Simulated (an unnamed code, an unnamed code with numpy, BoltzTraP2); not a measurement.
# Strain and the band edges of KLiF2 (invented, started as alpha-NaFeO2), part 2 of 2

Aim: how do the band edges of KLiF2 (invented, started as alpha-NaFeO2) move and split under small strains? The cell was relaxed beforehand at this level; its volume lies 13.8 % under that of the starting entry.

unnamed code; DFT LDA, scalar-relativistic, plane waves, PAW.

So far. Step 5 (Strained cell: uniform, -0.5 %): The pressure is 0.86 GPa.

## 8. Strained cell: along z, +0.5 %

A stretch along z gives the potentials and stresses for that axis.

File input.yaml:

```yaml
crystal:
  lattice:
    - [1.5823243149, 0.9135553691, 5.5237918048]
    - [-1.5823243149, 0.9135553691, 5.5237918048]
    - [0.0, -1.8271107383, 5.5237918048]
  atoms:
    - { symbol: Li, position: [1.0, 0.0, 0.0] }
    - { symbol: K, position: [0.5, 0.5, 0.5] }
    - { symbol: F, position: [0.2693214079, 0.2693214079, 0.2693214079] }
    - { symbol: F, position: [0.7306785921, 0.7306785921, 0.7306785921] }
kpoints:
  mp_grid: { grid: [6, 6, 6] }
hamiltonian:
  xc: lda
scf:
  occupations: { method: gaussian, width: 0.01 }
  n_extra_bands: 7
output:
  forces: true
  stress: true
  eigenvalues: true
  eigenstates: { kpoints: [[0.0, 0.0, 0.0], [0.0, 0.0, 0.0]] }
  write_potential: true
  volumetric_format: npy
relax:
  adjacent_minimum: "off"
  f_tol: 0.002
  max_steps: 30
```

Launch:

```console
> dft run input.yaml --threads 2 --pin off --max-ram 5120MiB --backend cpu --events-out ev --progress --plain --runs-dir out
```

Numbers of over 12 decimals in the logs are rounded to 6 here.

Output:

```text
[...]
Crystal: 4 atoms, lattice volume = 47.909 Å³
Basis set: ecut = 420 eV, 931 PW (Γ), FFT grids on a1−a2, a2, −a2+a3
Bands: 20, of which v1, the nominal top of the filled ones, is band 13 counted from 1 (12 counted from 0)
Symmetry: 12 space group operations
[...]
k-points: 32 of 216
[...]
--- Relaxed structure (2 steps of the walk, 2 accepted, 0 SCFs on fresh bases) ---
  F+E_penalty+E_count = -3290.90118032 eV   max|allowed force component| = 1.747e-3 eV/Å
  atoms:
    - { symbol: Li, position: [1.0, 5.551115123125783e-17, 5.551115123125783e-17] }
    - { symbol: K, position: [0.5, 0.5, 0.5] }
    - { symbol: F, position: [0.269201, 0.269201, 0.269201] }
    - { symbol: F, position: [0.730799, 0.730799, 0.730799] }
[key lines of the parts left out:]
SCF converged after 5 iterations
Free energy (F): -3290.901180 eV
Fermi energy:    5.623789 eV
P = ⅓ Tr σ = -0.3325 GPa (-3.325 kbar)
```

It took 2 s on 2 threads of Arm Neoverse V2, shared host; peak memory 0.31 GiB; 3.6 s of CPU time.

From the run's Fermi level; bands 1 to 13 are filled. Levels at the listed points:

```csv
k1,k2,k3,band 11 (eV),band 12 (eV),band 13 (eV),band 14 (eV),band 15 (eV),band 16 (eV)
0,0,0,-3.566,-3.566,-3.382,3.382,5.758,6.8
0,0,0,-3.566,-3.566,-3.382,3.382,5.758,6.8
```

## 9. Strained cell: along z, -0.5 %

The same strain reversed: the difference of the two runs gives the linear term.

Edit input.yaml of step 8 so:

```diff
@@ -2,5 +2,5 @@
   lattice:
-    - [1.5823243149, 0.9135553691, 5.5237918048]
-    - [-1.5823243149, 0.9135553691, 5.5237918048]
-    - [0.0, -1.8271107383, 5.5237918048]
+    - [1.5823243149, 0.9135553691, 5.4688287023]
+    - [-1.5823243149, 0.9135553691, 5.4688287023]
+    - [0.0, -1.8271107383, 5.4688287023]
   atoms:
```

Output:

```text
[...]
Crystal: 4 atoms, lattice volume = 47.432 Å³
Basis set: ecut = 420 eV, 907 PW (Γ), FFT grids on a1−a2, a2, −a2+a3
Bands: 20, of which v1, the nominal top of the filled ones, is band 13 counted from 1 (12 counted from 0)
Symmetry: 12 space group operations
[...]
k-points: 32 of 216
[...]
--- Relaxed structure (3 steps of the walk, 3 accepted, 0 SCFs on fresh bases) ---
  F+E_penalty+E_count = -3290.90116708 eV   max|allowed force component| = 1.772e-3 eV/Å
  atoms:
    - { symbol: Li, position: [1.000000, 5.551115123125783e-17, -5.551115123125783e-17] }
    - { symbol: K, position: [0.5, 0.5, 0.500000] }
    - { symbol: F, position: [0.269441, 0.269441, 0.269441] }
    - { symbol: F, position: [0.730559, 0.730559, 0.730559] }
[key lines of the parts left out:]
SCF converged after 3 iterations
Free energy (F): -3290.901167 eV
Fermi energy:    5.758123 eV
P = ⅓ Tr σ = 0.3363 GPa (3.363 kbar)
```

Elapsed: 2.4 s, on 2 threads; peak memory 0.31 GiB; 4.5 s of CPU time.

From the run's Fermi level; bands 1 to 13 are filled. Levels at the listed points:

| k1 | k2 | k3 | band 11 (eV) | band 12 (eV) | band 13 (eV) | band 14 (eV) | band 15 (eV) | band 16 (eV) |
| --- | --- | --- | --- | --- | --- | --- | --- | --- |
| 0 | 0 | 0 | -3.625 | -3.625 | -3.409 | 3.409 | 5.784 | 6.805 |
| 0 | 0 | 0 | -3.625 | -3.625 | -3.409 | 3.409 | 5.784 | 6.805 |

## 10. Deformation potentials

Levels of different cells share no zero. Differences between bands need none; single edges are taken against a deep semicore band.

This step: DFT LDA, scalar-relativistic, plane waves, PAW (unnamed code with numpy post-processing).

Numbers from this step:

```yaml
modulus_for_uniform_scaling_voigt: 55.6 GPa
conduction_volume_potential: -1.514 eV, from the deepest semicore band
valence_volume_potential: 2.952 eV, from the deepest semicore band
longitudinal_constants: 61.7, 61.7, 123.9 GPa, along x, y and z of the run's Cartesian frame, ions relaxed
effective_acoustic_potentials: 4.18, 3.3 eV, electrons and holes, as the scattering model takes them: the volume part, with a shear part where a uniaxial potential or b and d were obtained; below cubic symmetry the r.m.s. over the strain directions that were run, each counted once
bulk_modulus: 53 GPa
volume_deformation_potential_of_the_gap: -4.467 eV, dE_gap/dlnV
pressure_coefficient_of_the_gap: 80.2 meV/GPa
```

Central differences at +-0.005; hydro per unit volume strain; mean over a degenerate set; potential at the nuclei: smooth potential under a Gaussian of 0.2 Å, mean over atoms; neither reference gives absolute potentials. Deformation, by row:

```csv
strain,band,point,kx (Å⁻¹),ky (Å⁻¹),kz (Å⁻¹),"dE/d(strain), from the electrostatic potential at the nuclei (eV)",the same from the deepest semicore band (eV),lowest branch less the mean (eV),highest branch less the mean (eV)
hydro,conduction,Γ,0,0,0,-,-1.514,-,-
hydro,valence,Γ,0,0,0,-,2.952,-,-
xx,conduction,Γ,0,0,0,-,0.662,-,-
xx,valence,Γ,0,0,0,-,4.642,-,-
zz,conduction,Γ,0,0,0,-,-5.875,-,-
zz,valence,Γ,0,0,0,-,-0.49,-,-
```

One per cent more volume, by uniform scaling, moves the gap of 6.79 eV by -45 meV.

## 11. What came out

| Quantity | Value |
| --- | --- |
| modulus for uniform scaling (Voigt) | 55.6 GPa |
| conduction volume potential | -1.514 eV, from the deepest semicore band |
| valence volume potential | 2.952 eV, from the deepest semicore band |
| longitudinal constants | 61.7, 61.7, 123.9 GPa, along x, y and z of the run's Cartesian frame, ions relaxed |
| effective acoustic potentials | 4.18, 3.3 eV, electrons and holes, as the scattering model takes them: the volume part, with a shear part where a uniaxial potential or b and d were obtained; below cubic symmetry the r.m.s. over the strain directions that were run, each counted once |
| bulk modulus | 53 GPa |
| volume deformation potential of the gap | -4.467 eV, dE_gap/dlnV |
| pressure coefficient of the gap | 80.2 meV/GPa |

The gap changes by -4.47 eV per unit of uniform volume strain, and by 80 meV per GPa of hydrostatic pressure. Uniform shrinking of the cell opens the gap. Differences between bands need no reference. Shifts of a single edge depend on the reference, and the one used here is not absolute. The structure was built on a prototype and is not known to exist; its stability against other structures was not tested. Principal masses come from a fit over all directions and scatter against single directions by up to about 15 % where the bands are not parabolic. Heavy hole masses rest on level differences of a few meV, which the changing plane-wave count disturbs at this cutoff; they can be off by a quarter. Below cubic symmetry pressure strains the axes unequally, so the pressure coefficient is built from the potentials along the axes and differs from −a/B.

[Launcher and loader lines and one remark on files are left out of these logs.]

[Logs are printed without paths, hosts, clocks, repeated set-up lines and the standing remarks that a program may print on its own settings, such as how far it seeks lower states.]

[Hosts, paths, dates, database ids (printed as entryN), source tags and the programs' standing remarks are cut or masked in the printed files.]
